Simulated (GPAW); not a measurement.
**Work function of O/Ag(100) at several levels**

Wanted: work functions and dipole of O/Ag(100), with the cost of each level.

Calculated with GPAW 26.7.0; GPAW, PAW setups; slab in vacuum, relaxation, in the first sound run; inputs show where later runs differ.

Report form: the programs' logs are mostly left out.

**1. Set-up**

The cell holds 5 atoms: 4 Ag and 1 O. Cell: a = 2.892 Å, b = 2.892 Å, c = 25.672 Å, α = 90.0°, β = 90.0°, γ = 90.0°. Vacuum lies along c.

**2. Relaxation**

The atoms are relaxed first, since the surface dipole, and with it the work function, follows the positions of the outer layers. The lowest 2 atoms are held at bulk positions and keep their forces.

Input file run.py:

```python
import json
import numpy as np
from ase import Atoms
from ase.constraints import FixAtoms
from ase.optimize import BFGS
from gpaw import GPAW, PW

slab = Atoms(
    ['Ag', 'Ag', 'Ag', 'Ag', 'O'],
    positions=[
        [1.44603, 1.44603, 9.00000],
        [0.00000, 0.00000, 11.04500],
        [1.44603, 1.44603, 13.09000],
        [0.00000, 0.00000, 15.13500],
        [1.44603, 0.00000, 16.67158]],
    cell=[[2.89207, 0.0, 0.0], [0.0, 2.89207, 0.0], [0.0, 0.0, 25.67158]],
    pbc=[True, True, False])

slab.calc = GPAW(mode=PW(500), xc='PBE', kpts={'size': (11, 11, 1), 'gamma': True},
                 occupations={'name': 'fermi-dirac', 'width': 0.1}, nbands='160%',
                 convergence={'density': 1e-05}, maxiter=200,
                 poissonsolver={'dipolelayer': 'xy'},
                 symmetry={'tolerance': 1e-3, 'extra_ids': [1, 1, 0, 0, 0]}, txt='slab.txt')
result = {}
slab.set_constraint(FixAtoms([0, 1]))
path = []
opt = BFGS(slab, maxstep=0.2)
opt.attach(lambda: path.append((slab.get_potential_energy(), slab.positions.tolist(), slab.get_forces().tolist())))
result['relaxed'] = bool(opt.run(fmax=0.03, steps=40))
result['path'] = path
energy = slab.get_potential_energy()
fermi = slab.calc.get_fermi_level()
v = slab.calc.get_electrostatic_potential().mean((0, 1)) - fermi
n = slab.calc.get_pseudo_density().mean((0, 1))
L = slab.cell[2, 2]
z = np.arange(len(v)) * L / len(v)
low, high = slab.positions[:, 2].min(), slab.positions[:, 2].max()
below, above = np.interp([low - 6.8, high + 6.8], z, v)
slopes = [np.interp(x, z, np.gradient(v, z)) for x in (low - 6.8, high + 6.8)]
eps = np.array([[slab.calc.get_eigenvalues(k, s) for k in range(len(slab.calc.get_ibz_k_points()))]
                for s in range(slab.calc.get_number_of_spins())]) - fermi
top, bottom = eps[eps < 0].max(), eps[eps > 0].min()
dipole = slab.get_dipole_moment()[2]
print(f'energy {energy:.4f} eV, Fermi level {fermi:.4f} eV, dipole {dipole:.5f} e A')
print(f'potential 6.8 A off the faces, from the Fermi level: lower {below:.4f} eV, upper {above:.4f} eV')
print(f'slope of the potential there: lower {slopes[0]:.5f}, upper {slopes[1]:.5f} eV/A')
print(f'nearest levels on the mesh: {top:.4f} and {bottom:.4f} eV')
print('magnetic moment', round(slab.get_magnetic_moment(), 3))
result.update(energy=energy, fermi=fermi, dipole=dipole, below=below, above=above, slopes=slopes, edges=[top, bottom],
              z=z.tolist(), v=v.tolist(), n=n.tolist(), positions=slab.positions.tolist(),
              forces=slab.get_forces(apply_constraint=False).tolist(), moments=slab.get_magnetic_moments().tolist())
json.dump(result, open('result.json', 'w'))
```

Command:

```console
$ OMP_NUM_THREADS=1 OPENBLAS_NUM_THREADS=1 python run.py
```

Run time: 42 min. Hardware: 1 thread of Arm Neoverse V1, shared host; peak memory 0.43 GiB.

Relaxation path:

```tsv
step	energy less that of the first step (eV)	largest force (eV/Å)
1	0.0000	1.4373
2	-0.0484	1.1910
3	-0.1152	0.8930
4	-0.1361	0.2486
5	-0.1396	0.2071
6	-0.1407	0.1829
7	-0.1424	0.1182
8	-0.1436	0.0788
9	-0.1437	0.0374
10	-0.1437	0.0160
```

The atoms that moved most (Å):

```tsv
atom	dx	dy	dz	length
Ag4	0.000	0.000	0.088	0.088
O5	0.000	0.000	-0.085	0.085
Ag3	0.000	0.000	0.048	0.048
```

Final coordinates:

```xyz
5
Lattice="2.8921 0.0000 0.0000 0.0000 2.8921 0.0000 0.0000 0.0000 25.6716" Properties=species:S:1:pos:R:3
Ag    1.4460    1.4460    9.0000
Ag    0.0000    0.0000   11.0450
Ag    1.4460    1.4460   13.1380
Ag    0.0000    0.0000   15.2233
O     1.4460    0.0000   16.5862
```

Numbers from this step:

```yaml
dipole_along_the_normal: -0.1812 e·Å
levels_nearest_the_fermi_level_on_the_mesh: -0.01891, 0.01408 eV from the Fermi level
upper_work_function: 8.280 eV
lower_work_function: 4.352 eV
```

The electrostatic potential energy of an electron (without an applied field's), less the Fermi level, planar mean oscillates, so the rows of the table below give means over windows of 2.09 Å about each position, cut where the curve ends. Its maxima inside the range that stand out by 2 % of the span (Å: eV): 10.0: -0.744, 12.1: -0.395, 14.2: -0.442, 16.1: -1.36, 23.0: 8.28. Its minima: 9.0: -17.2, 11.0: -17.5, 13.1: -17.4, 15.2: -17.4, 16.5: -6.53.

Table of electrostatic potential energy of an electron (without an applied field's), less the Fermi level, planar mean by z; means over each step:

z (Å), electrostatic potential energy of an electron (without an applied field's), less the Fermi level, planar mean (eV) and a bar from the least value:
```
     1.04        4.5 #######################
     3.13        4.4 #######################
     5.22        4.3 #######################
     7.31        2.9 ####################
     9.40       -8.0 #
    11.49       -7.9 #
    13.58       -7.9 #
    15.67       -8.6 
    17.77        6.5 ###########################
    19.85        8.3 ##############################
    21.95        8.3 ##############################
    24.03        8.3 ##############################
```

The pseudo valence density, planar mean oscillates, so the rows of the table below give means over windows of 2.09 Å about each position, cut where the curve ends. Its maxima inside the range that stand out by 2 % of the span (Å: e/Å³): 8.9: 2.19, 11.0: 2.24, 13.1: 2.23, 15.2: 2.23, 16.5: 0.836. Its minima: 10.1: 0.270, 12.2: 0.256, 14.3: 0.262, 16.0: 0.500.

Pseudo valence density, planar mean against z; means over each step:

```tsv
z (Å)	pseudo valence density, planar mean (e/Å³)
3.13	0
5.22	2.5e-4
7.31	0.0697
9.40	0.979
11.49	0.972
13.58	0.975
15.67	1.10
17.77	0.135
19.85	5.7e-5
```

The relaxation lowered the energy of the cell by 0.144 eV (energies extrapolated to zero smearing; the optimiser's log prints free energies). The largest force left on a free atom is 0.016 eV/Å.

**3. The slab's potential**

With the geometry fixed, the planar mean of the potential gives the vacuum level on each side.

This step: GPAW, PAW setups; slab in vacuum (GPAW 26.7.0).

Edit run.py of step 2 so:

```diff
@@ -3,4 +3,2 @@
 from ase import Atoms
-from ase.constraints import FixAtoms
-from ase.optimize import BFGS
 from gpaw import GPAW, PW
@@ -12,5 +10,5 @@
         [0.00000, 0.00000, 11.04500],
-        [1.44603, 1.44603, 13.09000],
-        [0.00000, 0.00000, 15.13500],
-        [1.44603, 0.00000, 16.67158]],
+        [1.44603, 1.44603, 13.13798],
+        [0.00000, 0.00000, 15.22326],
+        [1.44603, 0.00000, 16.58624]],
     cell=[[2.89207, 0.0, 0.0], [0.0, 2.89207, 0.0], [0.0, 0.0, 25.67158]],
@@ -22,10 +20,4 @@
                  poissonsolver={'dipolelayer': 'xy'},
-                 symmetry={'tolerance': 1e-3, 'extra_ids': [1, 1, 0, 0, 0]}, txt='slab.txt')
+                 symmetry={'tolerance': 1e-3}, txt='slab.txt')
 result = {}
-slab.set_constraint(FixAtoms([0, 1]))
-path = []
-opt = BFGS(slab, maxstep=0.2)
-opt.attach(lambda: path.append((slab.get_potential_energy(), slab.positions.tolist(), slab.get_forces().tolist())))
-result['relaxed'] = bool(opt.run(fmax=0.03, steps=40))
-result['path'] = path
 energy = slab.get_potential_energy()
```

It took 8.1 min on 1 thread; peak memory 0.42 GiB.

This step gave:

```yaml
dipole_along_the_normal: -0.1820 e·Å
levels_nearest_the_fermi_level_on_the_mesh: -0.01899, 0.01400 eV from the Fermi level
upper_work_function: 8.279 eV
```

Electrostatic potential energy of an electron (without an applied field's), less the Fermi level, planar mean against z:

z (Å), electrostatic potential energy of an electron (without an applied field's), less the Fermi level, planar mean (eV) and a bar from the least value:
```
      0.0        6.3 ############################
      0.5        4.4 #########################
      1.0        4.4 #########################
      1.5        4.4 #########################
      2.0        4.4 #########################
      2.5        4.4 #########################
      3.0        4.4 #########################
      3.5        4.4 #########################
      4.0        4.4 #########################
      4.5        4.3 #########################
      5.0        4.3 #########################
      5.5        4.3 #########################
      6.0        4.3 #########################
      6.5        4.3 #########################
      7.0        4.1 #########################
      7.5        3.5 ########################
      8.0        1.3 ######################
      8.5       -7.2 ############
      9.0      -17.2 
      9.5       -7.4 ############
     10.0       -0.8 ###################
     10.5       -6.5 #############
     11.0      -17.3 
     11.5       -8.7 ##########
     12.0       -0.6 ####################
     12.5       -4.3 ###############
     13.0      -16.2 #
     13.5      -11.1 #######
     14.0       -1.2 ###################
     14.5       -3.0 #################
     15.0      -14.8 ###
     15.5      -13.2 #####
     16.0       -1.9 ##################
     16.5       -6.1 #############
     17.0        3.2 ########################
     17.5        7.6 #############################
     18.0        8.2 ##############################
     18.5        8.3 ##############################
     19.0        8.3 ##############################
     19.5        8.3 ##############################
     20.0        8.3 ##############################
     20.5        8.3 ##############################
     21.0        8.3 ##############################
     21.5        8.3 ##############################
     22.0        8.3 ##############################
     22.5        8.3 ##############################
     23.0        8.3 ##############################
     23.5        8.3 ##############################
     24.0        8.3 ##############################
     24.5        8.3 ##############################
     25.0        8.3 ##############################
     25.5        7.3 #############################
```

The pseudo valence density, planar mean oscillates, so the rows of the table below give means over windows of 2.09 Å about each position, cut where the curve ends. Its maxima inside the range that stand out by 2 % of the span (Å: e/Å³): 8.9: 2.19, 11.0: 2.24, 13.1: 2.23, 15.2: 2.23, 16.5: 0.836. Its minima: 10.1: 0.270, 12.2: 0.256, 14.3: 0.262, 16.0: 0.500.

The pseudo valence density, planar mean by z; means over each step:

```tsv
z (Å)	pseudo valence density, planar mean (e/Å³)
3.13	0
5.22	2.5e-4
7.31	0.0697
9.40	0.979
11.49	0.972
13.58	0.975
15.67	1.10
17.77	0.135
19.85	5.7e-5
```

Force by atom:

```tsv
atom	x (eV/Å)	y (eV/Å)	z (eV/Å)	size
Ag1	0.000	0.000	-0.103	0.103
Ag2	0.000	0.000	0.008	0.008
Ag3	0.000	0.000	0.003	0.003
Ag4	0.000	0.000	0.014	0.014
O5	0.000	0.000	0.018	0.018
```

The potential is flat to 4.7e-4 eV/Å where it is read, so the vacuum is wide enough.

**4. Self-consistent run: xc = "LDA"**

The same geometry under LDA, to see how far the functional moves the levels against the vacuum.

Edit run.py of step 3 so:

```diff
@@ -16,3 +16,3 @@
 
-slab.calc = GPAW(mode=PW(500), xc='PBE', kpts={'size': (11, 11, 1), 'gamma': True},
+slab.calc = GPAW(mode=PW(500), xc='LDA', kpts={'size': (11, 11, 1), 'gamma': True},
                  occupations={'name': 'fermi-dirac', 'width': 0.1}, nbands='160%',
```

Elapsed: 7.6 min, on 1 thread; peak memory 0.42 GiB.

Numbers from this step:

* dipole along the normal: -0.1773 e·Å
* levels nearest the Fermi level on the mesh: -0.006983, 0.01662 eV from the Fermi level
* upper work function: 8.592 eV
* lower work function: 4.768 eV

The electrostatic potential energy of an electron (without an applied field's), less the Fermi level, planar mean oscillates, so the rows of the table below give means over windows of 2.09 Å about each position, cut where the curve ends. Its maxima inside the range that stand out by 2 % of the span (Å: eV): 10.0: -0.242, 12.1: 0.0970, 14.2: 0.0289, 16.1: -0.993, 21.9: 8.59. Its minima: 9.0: -16.9, 11.0: -17.2, 13.1: -17.0, 15.2: -17.1, 16.5: -6.24.

The electrostatic potential energy of an electron (without an applied field's), less the Fermi level, planar mean by z; means over each step:

```tsv
z (Å)	electrostatic potential energy of an electron (without an applied field's), less the Fermi level, planar mean (eV)
1.04	4.94
3.13	4.77
5.22	4.76
7.31	3.33
9.40	-7.53
11.49	-7.51
13.58	-7.49
15.67	-8.22
17.77	6.81
19.85	8.59
21.95	8.59
24.03	8.59
```

The pseudo valence density, planar mean oscillates, so the rows of the table below give means over windows of 2.09 Å about each position, cut where the curve ends. Its maxima inside the range that stand out by 2 % of the span (Å: e/Å³): 8.9: 2.19, 11.0: 2.23, 13.1: 2.23, 15.2: 2.23, 16.5: 0.835. Its minima: 10.1: 0.272, 12.2: 0.258, 14.3: 0.265, 16.0: 0.504.

Table of pseudo valence density, planar mean by z; means over each step:

z (Å), pseudo valence density, planar mean (e/Å³) and a bar:
```
     3.13       0.00 
     5.22       0.00 
     7.31       0.07 ##
     9.40       0.98 ###########################
    11.49       0.97 ##########################
    13.58       0.97 ###########################
    15.67       1.10 ##############################
    17.77       0.13 ####
    19.85       0.00
```

Force by atom:

```tsv
atom	x (eV/Å)	y (eV/Å)	z (eV/Å)	size
Ag1	0.000	0.000	0.517	0.517
Ag2	0.000	0.000	-0.024	0.024
Ag3	0.000	0.000	0.007	0.007
Ag4	0.000	0.000	0.403	0.403
O5	0.000	0.000	-0.962	0.962
```

The upper face's work function is 8.592 eV, against 8.279 eV in the first plane-wave PBE run at this geometry.

**5. Self-consistent run: xc = "RPBE"**

The same geometry under RPBE, to see how far the functional moves the levels against the vacuum.

Edit run.py of step 4 so:

```diff
@@ -16,3 +16,3 @@
 
-slab.calc = GPAW(mode=PW(500), xc='LDA', kpts={'size': (11, 11, 1), 'gamma': True},
+slab.calc = GPAW(mode=PW(500), xc='RPBE', kpts={'size': (11, 11, 1), 'gamma': True},
                  occupations={'name': 'fermi-dirac', 'width': 0.1}, nbands='160%',
```

Run time: 7.8 min. Hardware: 1 thread; peak memory 0.42 GiB.

This step gave:

* dipole along the normal: -0.1854 e·Å
* levels nearest the Fermi level on the mesh: -0.02472, 0.009120 eV from the Fermi level
* upper work function: 8.154 eV
* lower work function: 4.153 eV

The upper face's work function is 8.154 eV, against 8.279 eV in the first plane-wave PBE run at this geometry.

**6. Self-consistent run: xc = "vdW-DF2"**

The same geometry under vdW-DF2, to see how far the functional moves the levels against the vacuum (the van der Waals functionals take revPBE setups).

Edit run.py of step 5 so:

```diff
@@ -16,3 +16,3 @@
 
-slab.calc = GPAW(mode=PW(500), xc='RPBE', kpts={'size': (11, 11, 1), 'gamma': True},
+slab.calc = GPAW(mode=PW(500), xc='vdW-DF2', kpts={'size': (11, 11, 1), 'gamma': True},
                  occupations={'name': 'fermi-dirac', 'width': 0.1}, nbands='160%',
```

The job ended after 51 min (1 thread; peak memory 0.58 GiB).

Numbers from this step:

```yaml
dipole_along_the_normal: -0.1895 e·Å
levels_nearest_the_fermi_level_on_the_mesh: -0.03098, 0.001298 eV from the Fermi level
upper_work_function: 8.855 eV
lower_work_function: 4.765 eV
```

The electrostatic potential energy of an electron (without an applied field's), less the Fermi level, planar mean oscillates, so the rows of the table below give means over windows of 2.09 Å about each position, cut where the curve ends. Its maxima inside the range that stand out by 2 % of the span (Å: eV): 10.0: -1.11, 12.1: -0.777, 14.2: -0.774, 16.2: -1.28, 21.1: 8.86. Its minima: 9.0: -17.3, 11.0: -17.7, 13.1: -17.6, 15.2: -17.5, 16.5: -6.21.

The electrostatic potential energy of an electron (without an applied field's), less the Fermi level, planar mean by z; means over each step:

z (Å), electrostatic potential energy of an electron (without an applied field's), less the Fermi level, planar mean (eV) and a bar from the least value:
```
     1.04        5.0 #######################
     3.13        4.8 #######################
     5.22        4.7 #######################
     7.31        3.1 ####################
     9.40       -8.2 #
    11.49       -8.2 #
    13.58       -8.2 #
    15.67       -8.5 
    17.77        7.0 ###########################
    19.85        8.9 ##############################
    21.95        8.9 ##############################
    24.03        8.9 ##############################
```

The upper face's work function is 8.855 eV, against 8.279 eV in the first plane-wave PBE run at this geometry.

**7. OptPBE vdW: xc = "optPBE-vdW"**

The same geometry under optPBE-vdW, to see how far the functional moves the levels against the vacuum (the van der Waals functionals take revPBE setups).

Edit run.py of step 6 so:

```diff
@@ -16,3 +16,3 @@
 
-slab.calc = GPAW(mode=PW(500), xc='vdW-DF2', kpts={'size': (11, 11, 1), 'gamma': True},
+slab.calc = GPAW(mode=PW(500), xc='optPBE-vdW', kpts={'size': (11, 11, 1), 'gamma': True},
                  occupations={'name': 'fermi-dirac', 'width': 0.1}, nbands='160%',
```

Run time: 7.3 min. Hardware: 1 thread; peak memory 0.57 GiB.

Numbers from this step:

```yaml
dipole_along_the_normal: -0.1875 e·Å
levels_nearest_the_fermi_level_on_the_mesh: -0.02434, 0.008929 eV from the Fermi level
upper_work_function: 8.574 eV
lower_work_function: 4.528 eV
```

The upper face's work function is 8.574 eV, against 8.279 eV in the first plane-wave PBE run at this geometry.

**8. Self-consistent run: xc = "revPBE"**

The same geometry under revPBE, to see how far the functional moves the levels against the vacuum.

Edit run.py of step 7 so:

```diff
@@ -16,3 +16,3 @@
 
-slab.calc = GPAW(mode=PW(500), xc='optPBE-vdW', kpts={'size': (11, 11, 1), 'gamma': True},
+slab.calc = GPAW(mode=PW(500), xc='revPBE', kpts={'size': (11, 11, 1), 'gamma': True},
                  occupations={'name': 'fermi-dirac', 'width': 0.1}, nbands='160%',
```

Run time: 8.6 min. Hardware: 1 thread; peak memory 0.42 GiB.

This step gave:

| Quantity | Value |
| --- | --- |
| dipole along the normal | -0.1842 e·Å |
| levels nearest the Fermi level on the mesh | -0.02342, 0.01023 eV from the Fermi level |
| upper work function | 8.153 eV |
| lower work function | 4.178 eV |

The electrostatic potential energy of an electron (without an applied field's), less the Fermi level, planar mean oscillates, so the rows of the table below give means over windows of 2.09 Å about each position, cut where the curve ends. Its maxima inside the range that stand out by 2 % of the span (Å: eV): 10.0: -0.873, 12.1: -0.519, 14.2: -0.560, 16.1: -1.46, 21.9: 8.15. Its minima: 9.0: -17.3, 11.0: -17.6, 13.1: -17.5, 15.2: -17.5, 16.5: -6.63.

Electrostatic potential energy of an electron (without an applied field's), less the Fermi level, planar mean against z; means over each step:

z (Å), electrostatic potential energy of an electron (without an applied field's), less the Fermi level, planar mean (eV) and a bar from the least value:
```
     1.04        4.4 #######################
     3.13        4.2 #######################
     5.22        4.2 #######################
     7.31        2.7 ####################
     9.40       -8.1 #
    11.49       -8.0 #
    13.58       -8.0 #
    15.67       -8.7 
    17.77        6.4 ###########################
    19.85        8.2 ##############################
    21.95        8.2 ##############################
    24.03        8.2 ##############################
```

The upper face's work function is 8.153 eV, against 8.279 eV in the first plane-wave PBE run at this geometry.

(Continued in part 2 of 2.)

[Logs are printed without paths, hosts, clocks, repeated set-up lines and the standing remarks that a program may print on its own settings, such as how far it seeks lower states.]

[Hosts, paths, dates, database ids (printed as entryN), source tags and the programs' standing remarks are cut or masked in the printed files.]
